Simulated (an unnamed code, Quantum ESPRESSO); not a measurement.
# The work function of Zn(0001), 6 layers, level by level, part 3 of 6

Aim: the work function of each face of Zn(0001), 6 layers, and how it moves with functional, pseudopotentials and boundary condition.

Quantum ESPRESSO 7.5; plane-wave DFT, PBE, GBRV ultrasoft pseudopotentials; cross-check by the unnamed code with PAW datasets.

So far. Step 5 (Planar and running averages): Where the running mean is not flat inside, average.x's window, rounded to the grid, doesn't match the spacings there. Step 6 (Density by pp.x): The density integrates to 120.000 electrons, as the 120 of the input ask.

## 7. Projected density of states

projwfc.x splits the states by atom and orbital; the spilling says how much the atomic basis misses.

The input, pdos.in:

```
&projwfc
  prefix = 'scf'
  outdir = './out'
  filpdos = 'pdos'
  Emin = -2.733
  Emax = 9.267
  DeltaE = 0.1
  ngauss = 0
  degauss = 0.01
/
```

Command:

```sh
OMP_NUM_THREADS=1 mpirun -n 8 projwfc.x -in pdos.in > pdos.out
```

What it wrote:

```text
[banner, memory and clock lines left out]
Program PROJWFC v.7.5 starts

          URL

     ./out/scf.save/

     IMPORTANT: XC functional enforced from input :
     Exchange-correlation= PBE
                           (   1   4   3   4   0   0   0)
     Any further DFT definition will be discarded
     Please, verify this is what you really want

     negative rho (up, down):  6.153E-04 0.000E+00

     Gaussian broadening (read from input): ngauss,degauss=   0    0.010000

     Calling projwave ....
     one sub-group per band group will be used

     linear algebra parallelized on   4 procs

  Problem Sizes
  natomwfc =           78
  nx       =           39
  nbnd     =           72
  nkstot   =           19
  npwx     =          653
  nkb      =          108

     Atomic states used for projection
     (read from pseudopotential files):

     state #   1: atom   1 (Zn ), wfc  1 (l=0 m= 1)
     state #   2: atom   1 (Zn ), wfc  2 (l=1 m= 1)
     state #   3: atom   1 (Zn ), wfc  2 (l=1 m= 2)
     state #   4: atom   1 (Zn ), wfc  2 (l=1 m= 3)
     state #   5: atom   1 (Zn ), wfc  3 (l=2 m= 1)
     state #   6: atom   1 (Zn ), wfc  3 (l=2 m= 2)
     state #   7: atom   1 (Zn ), wfc  3 (l=2 m= 3)
     state #   8: atom   1 (Zn ), wfc  3 (l=2 m= 4)
     state #   9: atom   1 (Zn ), wfc  3 (l=2 m= 5)
     state #  10: atom   1 (Zn ), wfc  4 (l=0 m= 1)
     state #  11: atom   1 (Zn ), wfc  5 (l=1 m= 1)
     state #  12: atom   1 (Zn ), wfc  5 (l=1 m= 2)
     state #  13: atom   1 (Zn ), wfc  5 (l=1 m= 3)
     state #  14: atom   2 (Zn ), wfc  1 (l=0 m= 1)
     state #  15: atom   2 (Zn ), wfc  2 (l=1 m= 1)
     state #  16: atom   2 (Zn ), wfc  2 (l=1 m= 2)
     state #  17: atom   2 (Zn ), wfc  2 (l=1 m= 3)
     state #  18: atom   2 (Zn ), wfc  3 (l=2 m= 1)
     state #  19: atom   2 (Zn ), wfc  3 (l=2 m= 2)
     state #  20: atom   2 (Zn ), wfc  3 (l=2 m= 3)
     state #  21: atom   2 (Zn ), wfc  3 (l=2 m= 4)
     state #  22: atom   2 (Zn ), wfc  3 (l=2 m= 5)
     state #  23: atom   2 (Zn ), wfc  4 (l=0 m= 1)
     state #  24: atom   2 (Zn ), wfc  5 (l=1 m= 1)
     state #  25: atom   2 (Zn ), wfc  5 (l=1 m= 2)
     state #  26: atom   2 (Zn ), wfc  5 (l=1 m= 3)
     state #  27: atom   3 (Zn ), wfc  1 (l=0 m= 1)
     state #  28: atom   3 (Zn ), wfc  2 (l=1 m= 1)
     state #  29: atom   3 (Zn ), wfc  2 (l=1 m= 2)
     state #  30: atom   3 (Zn ), wfc  2 (l=1 m= 3)
     state #  31: atom   3 (Zn ), wfc  3 (l=2 m= 1)
     state #  32: atom   3 (Zn ), wfc  3 (l=2 m= 2)
     state #  33: atom   3 (Zn ), wfc  3 (l=2 m= 3)
     state #  34: atom   3 (Zn ), wfc  3 (l=2 m= 4)
     state #  35: atom   3 (Zn ), wfc  3 (l=2 m= 5)
     state #  36: atom   3 (Zn ), wfc  4 (l=0 m= 1)
     state #  37: atom   3 (Zn ), wfc  5 (l=1 m= 1)
     state #  38: atom   3 (Zn ), wfc  5 (l=1 m= 2)
     state #  39: atom   3 (Zn ), wfc  5 (l=1 m= 3)
     state #  40: atom   4 (Zn ), wfc  1 (l=0 m= 1)
     state #  41: atom   4 (Zn ), wfc  2 (l=1 m= 1)
     state #  42: atom   4 (Zn ), wfc  2 (l=1 m= 2)
     state #  43: atom   4 (Zn ), wfc  2 (l=1 m= 3)
     state #  44: atom   4 (Zn ), wfc  3 (l=2 m= 1)
     state #  45: atom   4 (Zn ), wfc  3 (l=2 m= 2)
     state #  46: atom   4 (Zn ), wfc  3 (l=2 m= 3)
     state #  47: atom   4 (Zn ), wfc  3 (l=2 m= 4)
     state #  48: atom   4 (Zn ), wfc  3 (l=2 m= 5)
     state #  49: atom   4 (Zn ), wfc  4 (l=0 m= 1)
     state #  50: atom   4 (Zn ), wfc  5 (l=1 m= 1)
     state #  51: atom   4 (Zn ), wfc  5 (l=1 m= 2)
     state #  52: atom   4 (Zn ), wfc  5 (l=1 m= 3)
     state #  53: atom   5 (Zn ), wfc  1 (l=0 m= 1)
     state #  54: atom   5 (Zn ), wfc  2 (l=1 m= 1)
     state #  55: atom   5 (Zn ), wfc  2 (l=1 m= 2)
     state #  56: atom   5 (Zn ), wfc  2 (l=1 m= 3)
     state #  57: atom   5 (Zn ), wfc  3 (l=2 m= 1)
     state #  58: atom   5 (Zn ), wfc  3 (l=2 m= 2)
     state #  59: atom   5 (Zn ), wfc  3 (l=2 m= 3)
     state #  60: atom   5 (Zn ), wfc  3 (l=2 m= 4)
     state #  61: atom   5 (Zn ), wfc  3 (l=2 m= 5)
     state #  62: atom   5 (Zn ), wfc  4 (l=0 m= 1)
     state #  63: atom   5 (Zn ), wfc  5 (l=1 m= 1)
     state #  64: atom   5 (Zn ), wfc  5 (l=1 m= 2)
     state #  65: atom   5 (Zn ), wfc  5 (l=1 m= 3)
     state #  66: atom   6 (Zn ), wfc  1 (l=0 m= 1)
     state #  67: atom   6 (Zn ), wfc  2 (l=1 m= 1)
     state #  68: atom   6 (Zn ), wfc  2 (l=1 m= 2)
     state #  69: atom   6 (Zn ), wfc  2 (l=1 m= 3)
     state #  70: atom   6 (Zn ), wfc  3 (l=2 m= 1)
     state #  71: atom   6 (Zn ), wfc  3 (l=2 m= 2)
     state #  72: atom   6 (Zn ), wfc  3 (l=2 m= 3)
     state #  73: atom   6 (Zn ), wfc  3 (l=2 m= 4)
     state #  74: atom   6 (Zn ), wfc  3 (l=2 m= 5)
     state #  75: atom   6 (Zn ), wfc  4 (l=0 m= 1)
     state #  76: atom   6 (Zn ), wfc  5 (l=1 m= 1)
     state #  77: atom   6 (Zn ), wfc  5 (l=1 m= 2)
     state #  78: atom   6 (Zn ), wfc  5 (l=1 m= 3)

[... projections of each state ...]
Lowdin Charges:

     Atom #   1: total charge =  19.9678, s =  2.6786,
     Atom #   1: total charge =  19.9678, p =  7.3339, pz=  2.2817, px=  2.5261, py=  2.5261,
     Atom #   1: total charge =  19.9678, d =  9.9554, dz2=  1.9935, dxz=  1.9945, dyz=  1.9945, dx2-y2=  1.9865, dxy=  1.9865,
     Atom #   2: total charge =  19.9978, s =  2.6227,
     Atom #   2: total charge =  19.9978, p =  7.4261, pz=  2.4056, px=  2.5103, py=  2.5103,
     Atom #   2: total charge =  19.9978, d =  9.9490, dz2=  1.9896, dxz=  1.9930, dyz=  1.9930, dx2-y2=  1.9867, dxy=  1.9867,
     Atom #   3: total charge =  19.9941, s =  2.6159,
     Atom #   3: total charge =  19.9941, p =  7.4300, pz=  2.4124, px=  2.5088, py=  2.5088,
     Atom #   3: total charge =  19.9941, d =  9.9482, dz2=  1.9891, dxz=  1.9928, dyz=  1.9928, dx2-y2=  1.9867, dxy=  1.9867,
     Atom #   4: total charge =  19.9941, s =  2.6159,
     Atom #   4: total charge =  19.9941, p =  7.4300, pz=  2.4124, px=  2.5088, py=  2.5088,
     Atom #   4: total charge =  19.9941, d =  9.9482, dz2=  1.9891, dxz=  1.9928, dyz=  1.9928, dx2-y2=  1.9867, dxy=  1.9867,
     Atom #   5: total charge =  19.9978, s =  2.6227,
     Atom #   5: total charge =  19.9978, p =  7.4261, pz=  2.4056, px=  2.5103, py=  2.5103,
     Atom #   5: total charge =  19.9978, d =  9.9490, dz2=  1.9896, dxz=  1.9930, dyz=  1.9930, dx2-y2=  1.9867, dxy=  1.9867,
     Atom #   6: total charge =  19.9678, s =  2.6786,
     Atom #   6: total charge =  19.9678, p =  7.3339, pz=  2.2817, px=  2.5261, py=  2.5261,
     Atom #   6: total charge =  19.9678, d =  9.9554, dz2=  1.9935, dxz=  1.9945, dyz=  1.9945, dx2-y2=  1.9865, dxy=  1.9865,
     Spilling Parameter:   0.0007
```

This step gave:

```
spilling of the projection : 7.00e-4
```

Projected DOS an atom over height of the atomic layer and energy from the Fermi level. Columns are the atomic layers from the bottom up.

Values in states/eV, 22 rows by 6 columns, each cell a mean:
```
0.3 0.3 0.3 0.3 0.3 0.3
0.3 0.3 0.3 0.3 0.3 0.3
0.3 0.4 0.4 0.4 0.4 0.3
0.2 0.2 0.2 0.2 0.2 0.2
0.1 0.1 0.1 0.1 0.1 0.1
0.5 0.4 0.3 0.3 0.4 0.5
0.3 0.3 0.3 0.3 0.3 0.3
0.3 0.3 0.3 0.3 0.3 0.3
0.3 0.3 0.3 0.3 0.3 0.3
0.3 0.2 0.2 0.2 0.2 0.3
0.2 0.2 0.2 0.2 0.2 0.2
0.4 0.4 0.4 0.4 0.4 0.4
0.2 0.2 0.3 0.3 0.2 0.2
0.3 0.2 0.2 0.2 0.2 0.3
0.3 0.3 0.2 0.2 0.3 0.3
0.2 0.2 0.2 0.2 0.2 0.2
0.2 0.2 0.3 0.3 0.2 0.2
0.2 0.2 0.1 0.1 0.2 0.2
0.5 0.3 0.2 0.2 0.3 0.5
7.7 3.2 2.2 2.2 3.2 7.7
8.2 8.4 8.4 8.4 8.4 8.2
5.4 7.2 6.8 6.8 7.2 5.4
```
Columns: height of the atomic layer (Å) from 7.86 to 20.5; rows upwards: energy from the Fermi level (eV) from -8.00 to 1.40.

The atomic orbitals miss 0.1 % of the occupied states; for empty states the projections can miss much more.

## 8. Ground state: open boundaries by the effective screening medium

The effective screening medium with bc1 puts vacuum on both sides and removes the images along the normal. The slab must sit about z = 0, symmetry is kept, and the .esm1 file holds the planar potential.

The input, esm.in:

```
&control
  prefix = 'esm'
  outdir = './out'
  pseudo_dir = './pseudo'
  calculation = 'scf'
  tprnfor = .true.
/
&system
  ibrav = 0
  nat = 6
  ntyp = 1
  ecutwfc = 40
  ecutrho = 200
  occupations = 'smearing'
  smearing = 'mv'
  degauss = 0.02
  assume_isolated = 'esm'
  esm_bc = 'bc1'
/
&electrons
  conv_thr = 1e-07
  mixing_beta = 0.4
  electron_maxstep = 120
  mixing_mode = 'local-TF'
/
ATOMIC_SPECIES
  Zn  65.3800  zn_pbe_v1.uspp.F.UPF
CELL_PARAMETERS angstrom
  2.66000000000000 0.00000000000000 0.00000000000000
  1.33000000000000 2.30362757406661 0.00000000000000
  0.00000000000000 0.00000000000000 28.34240000000000
ATOMIC_POSITIONS crystal
  Zn  0.666666666700 0.666666666700 -0.222779917100
  Zn  0.000000000000 0.000000000000 -0.133527133700
  Zn  0.666666666700 0.666666666700 -0.043547476600
  Zn  0.000000000000 0.000000000000 0.043547476600
  Zn  0.666666666700 0.666666666700 0.133527133700
  Zn  0.000000000000 0.000000000000 0.222779917100
K_POINTS automatic
  12 12 1 0 0 0
```

Command:

```sh
OMP_NUM_THREADS=1 mpirun -n 8 pw.x -nk 8 -in esm.in > esm.out
```

What it wrote:

```text
[banner, memory and clock lines left out]
Program PWSCF v.7.5 starts
[citation notice left out]

[...]
Message from routine setup:
[...]
bravais-lattice index     =            0
     lattice parameter (alat)  =       5.0267  a.u.
     unit-cell volume          =    1171.9987 (a.u.)^3
     number of atoms/cell      =            6
     number of atomic types    =            1
     number of electrons       =       120.00
     number of Kohn-Sham states=           72
     kinetic-energy cutoff     =      40.0000  Ry
     charge density cutoff     =     200.0000  Ry
     scf convergence threshold =      1.0E-07
     mixing beta               =       0.4000
     number of iterations used =            8  local-TF  mixing
     Exchange-correlation= SLA  PW   PBE  PBE
                           (   1   4   3   4   0   0   0)

     Effective Screening Medium Method
     Boundary Conditions: Vacuum-Slab-Vacuum
     total charge in unit cell        =   0.0000
     grid points for fit at edges     =        4

[...]
PseudoPot. # 1 for Zn read from file:
     ./pseudo/zn_pbe_v1.uspp.F.UPF
     Pseudo is Ultrasoft, Zval = 20.0
     Generated by new atomic code, or converted to UPF format
     Using radial grid of  943 points,  6 beta functions with:
                l(1) =   0
                l(2) =   0
                l(3) =   1
                l(4) =   1
                l(5) =   2
                l(6) =   2
     Q(r) pseudized with  8 coefficients,  rinner =    1.100   1.100   1.100
                                                       1.100   1.100

     atomic species   valence    mass     pseudopotential
     Zn               20.00    65.38000     Zn( 1.00)

     12 Sym. Ops., with inversion, found ( 6 have fractional translation)

[...]
number of k points=    19  Marzari-Vanderbilt smearing, width (Ry)=  0.0200
[...]
Dense  grid:    56077 G-vectors     FFT dimensions: (  24,  24, 243)

     Smooth grid:    39989 G-vectors     FFT dimensions: (  24,  24, 216)

     Initial potential from superposition of free atoms

     starting charge     119.9992, renormalised to     120.0000

     negative rho (up, down):  7.435E-04 0.000E+00
     Starting wfcs are   78 randomized atomic wfcs

     Self-consistent Calculation

     iteration #  1     ecut=    40.00 Ry     beta= 0.40
     Davidson diagonalization with overlap
     c_bands:  2 eigenvalues not converged
     c_bands:  3 eigenvalues not converged
     c_bands:  3 eigenvalues not converged
     ethr =  1.00E-02,  avg # of iterations =  9.8

     Threshold (ethr) on eigenvalues was too large:
     Diagonalizing with lowered threshold

     Davidson diagonalization with overlap
     c_bands:  4 eigenvalues not converged
     ethr =  1.15E-04,  avg # of iterations = 17.7

     negative rho (up, down):  7.166E-04 0.000E+00

     total energy              =   -2769.29750069 Ry
     estimated scf accuracy    <       0.16501803 Ry

     iteration #  2     ecut=    40.00 Ry     beta= 0.40
[...]
negative rho (up, down):  7.519E-04 0.000E+00

[...]
total energy              =   -2769.28424896 Ry
     estimated scf accuracy    <       0.05993032 Ry

     iteration #  3     ecut=    40.00 Ry     beta= 0.40
[...]
negative rho (up, down):  7.527E-04 0.000E+00

[...]
total energy              =   -2769.29539767 Ry
     estimated scf accuracy    <       0.00599308 Ry

     iteration #  4     ecut=    40.00 Ry     beta= 0.40
[...]
negative rho (up, down):  6.946E-04 0.000E+00

[...]
total energy              =   -2769.29928248 Ry
     estimated scf accuracy    <       0.00189026 Ry

     iteration #  5     ecut=    40.00 Ry     beta= 0.40
[...]
negative rho (up, down):  6.162E-04 0.000E+00

[...]
total energy              =   -2769.29988067 Ry
     estimated scf accuracy    <       0.00014094 Ry

     iteration #  6     ecut=    40.00 Ry     beta= 0.40
[...]
negative rho (up, down):  5.688E-04 0.000E+00

[...]
total energy              =   -2769.30002095 Ry
     estimated scf accuracy    <       0.00019354 Ry

[...]
iteration # 10     ecut=    40.00 Ry     beta= 0.40
[...]
negative rho (up, down):  5.439E-04 0.000E+00

[...]
total energy              =   -2769.30013670 Ry
     estimated scf accuracy    <       0.00000526 Ry

     iteration # 11     ecut=    40.00 Ry     beta= 0.40
[...]
negative rho (up, down):  5.814E-04 0.000E+00

[...]
total energy              =   -2769.30007723 Ry
     estimated scf accuracy    <       0.00000462 Ry

     iteration # 12     ecut=    40.00 Ry     beta= 0.40
[...]
negative rho (up, down):  5.928E-04 0.000E+00

[...]
total energy              =   -2769.30006185 Ry
     estimated scf accuracy    <       0.00000072 Ry

     iteration # 13     ecut=    40.00 Ry     beta= 0.40
[...]
negative rho (up, down):  6.080E-04 0.000E+00

[...]
End of self-consistent calculation

          k = 0.0000 0.0000 0.0000 (  4931 PWs)   bands (ev):

  -130.7888-130.7883-130.7190-130.7190-130.5019-130.5019 -84.9420 -84.9356
   -84.9251 -84.9251 -84.9244 -84.9244 -84.8693 -84.8693 -84.8546 -84.8546
   -84.8546 -84.8546 -84.6649 -84.6649 -84.6321 -84.6321 -84.6321 -84.6321
   -14.3439 -13.8470 -13.3344 -12.8827 -12.6502 -12.6455 -12.0434 -11.9171
   -11.8407 -11.8407 -11.8183 -11.8183 -11.7536 -11.7536 -11.7515 -11.7515
   -11.7169 -11.5259 -11.5259 -11.5257 -11.5257 -11.4110 -11.4110 -11.3240
   -11.3240 -11.2644 -11.2644 -11.2468 -11.2468 -11.1356 -11.0509 -11.0509
   -11.0509 -11.0509 -10.0711  -8.5040  -6.9622  -4.8863  -2.8673  -1.0597
    -0.6512   0.3741   0.4333   2.3298   2.4463   4.6777   5.1392   7.3606

          k = 0.0000 0.0962 0.0000 (  4939 PWs)   bands (ev):

  -130.7886-130.7881-130.7189-130.7189-130.5017-130.5017 -84.9417 -84.9356
   -84.9270 -84.9263 -84.9257 -84.9249 -84.8691 -84.8691 -84.8565 -84.8565
   -84.8551 -84.8551 -84.6647 -84.6647 -84.6340 -84.6340 -84.6326 -84.6326
   -14.1383 -13.6462 -13.1500 -12.7551 -12.5401 -12.5334 -12.0253 -11.9084
   -11.8672 -11.8447 -11.7933 -11.7789 -11.7758 -11.7723 -11.7391 -11.7070
   -11.7049 -11.5553 -11.5512 -11.4817 -11.4806 -11.4699 -11.4328 -11.4246
   -11.3643 -11.3327 -11.2959 -11.2709 -11.2489 -11.1170 -11.0915 -11.0571
   -11.0570 -10.8716  -9.8710  -8.3530  -6.6880  -4.6738  -2.6678  -0.8688
    -0.4536   0.5710   0.6291   2.5277   2.6396   4.8789   5.3274   7.5694

[...]
the Fermi energy is    -4.0275 ev

!    total energy              =   -2769.30003504 Ry
     estimated scf accuracy    <       0.00000002 Ry
     smearing contrib. (-TS)   =      -0.00144230 Ry
     internal energy E=F+TS    =   -2769.29859273 Ry

     The total energy is F=E-TS. E is the sum of the following terms:
     one-electron contribution =   75737.10423044 Ry
     hartree contribution      =  -37902.20653644 Ry
     xc contribution           =    -252.97888615 Ry
     ewald contribution        =  -40351.21740058 Ry

     convergence has been achieved in  13 iterations

     Forces acting on atoms (cartesian axes, Ry/au):

     atom    1 type  1   force =     0.00000000    0.00000000    0.00059877
     atom    2 type  1   force =     0.00000000    0.00000000   -0.00010191
     atom    3 type  1   force =     0.00000000    0.00000000   -0.00362170
     atom    4 type  1   force =     0.00000000    0.00000000    0.00362170
     atom    5 type  1   force =     0.00000000    0.00000000    0.00010191
     atom    6 type  1   force =     0.00000000    0.00000000   -0.00059877

     Total force =     0.005193     Total SCF correction =     0.001270
     SCF correction compared to forces is large: reduce conv_thr to get better values

[...]
```

This step gave:

```
Fermi energy                                                   : -4.027 eV
vacuum line at the lower end of the cell, over the Fermi level : 4.028 eV
vacuum line at the upper end of the cell, over the Fermi level : 4.028 eV
```

The potential energy, planar mean oscillates, so the rows of the table below give means over windows of 2.51 Å about each position, cut where the curve ends. Its maxima inside the range that stand out by 2 % of the span (Å: eV): -5.0: 0.793, -2.6: 0.796, 0.0: 0.465, 2.6: 0.796, 5.0: 0.793. Its minima: -6.3: -15.2, -3.7: -15.4, -1.3: -15.4, 1.3: -15.4, 3.7: -15.4, 6.3: -15.2.

Electrostatic potential energy of an electron; zero at the Fermi level. Table of potential energy, planar mean by z; means over each step:

| z (Å) | potential energy, planar mean (eV) |
| --- | --- |
| -12.86 | 4.03 |
| -10.35 | 4.02 |
| -7.84 | 0.665 |
| -5.33 | -6.32 |
| -2.82 | -6.34 |
| -0.31 | -6.87 |
| 2.20 | -6.36 |
| 4.71 | -6.39 |
| 7.22 | -3.71 |
| 9.73 | 4.00 |
| 12.24 | 4.03 |

The vacuum levels are read from the outermost 0.7 Å of the cell on either side.

The run needed 13 iterations to bring the estimated error under 1e-07 Ry; the largest force on any atom, held or free, is 0.09 eV/Å.

The upper level is 4.028 eV against 4.026 eV from the periodic run.

(Part 3 of 6 ends here.)

[Logs are printed without paths, hosts, clocks, repeated set-up lines and the standing remarks that a program may print on its own settings, such as how far it seeks lower states.]

[Hosts, paths, dates, database ids (printed as entryN), source tags and the programs' standing remarks are cut or masked in the printed files.]

[Maps of the electrostatic potential energy from the unnamed code leave out the sawtooth potential of an applied field or a dipole correction, so their vacuum need not be flat; planar profiles and work functions include it.]
